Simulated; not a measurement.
Computed results, one entry a study.

```xyz
2
Lattice="3.407 0.000 0.000 0.000 3.407 0.000 0.000 0.000 3.407" Properties=species:S:1:pos:R:3 pbc="T T T" subject="SbP (model cell, started as CsCl type): phonons and vibrational spectra" method="DFT PBEsol, scalar-relativistic, plane waves, PAW" program="unnamed code" settings_of_one_run="cutoff 420 eV, 12×12×12 k-mesh, 4×4×4 q-mesh, Methfessel-Paxton occupations, smearing width 0.15 eV" cost="2 runs, 2.6 min in all on 4 threads of Arm Neoverse V2, shared host (the runs of this entry)" notes="The structure was built from a prototype and need not be the compound’s stable phase. The program’s warnings: eigensolver not converged and vibrations at or below zero. With no gap, or one that is small against the smearing, the frequencies hang on the k mesh and the smearing, most of all near Kohn anomalies. Spin-orbit coupling is left out, which can matter for the heavy elements here. A phonon run warned that its eigensolver left some bands unconverged in a pass. The starting cell was built on a prototype and not taken from a measurement, so the phase need not exist. These are harmonic frequencies at zero temperature: anharmonic shifts, linewidths and thermal expansion are left out." space_group_within_0p01_a="Pm-3m" volume_per_atom="19.8 Å³" electronic_character="no gap on this mesh" highest_optical_mode_at_the_zone_centre_no_lo_to_term="-45.1 cm⁻¹" lowest_optical_zone_centre_mode="-45.1 cm⁻¹" lowest_mode_on_the_q_mesh_acoustic_modes_at_gamma_apart="-151 cm⁻¹" highest_frequency_on_the_path_or_at_a_solved_wavevector="196 cm⁻¹" imaginary_modes_on_the_4x4x4_q_mesh="yes"
Sb    0.000    0.000    0.000
P     1.704    1.704    1.704
```

[Logs are printed without paths, hosts, clocks, repeated set-up lines and the standing remarks that a program may print on its own settings, such as how far it seeks lower states.]

[Hosts, paths, dates, database ids (printed as entryN), source tags and the programs' standing remarks are cut or masked in the printed files.]
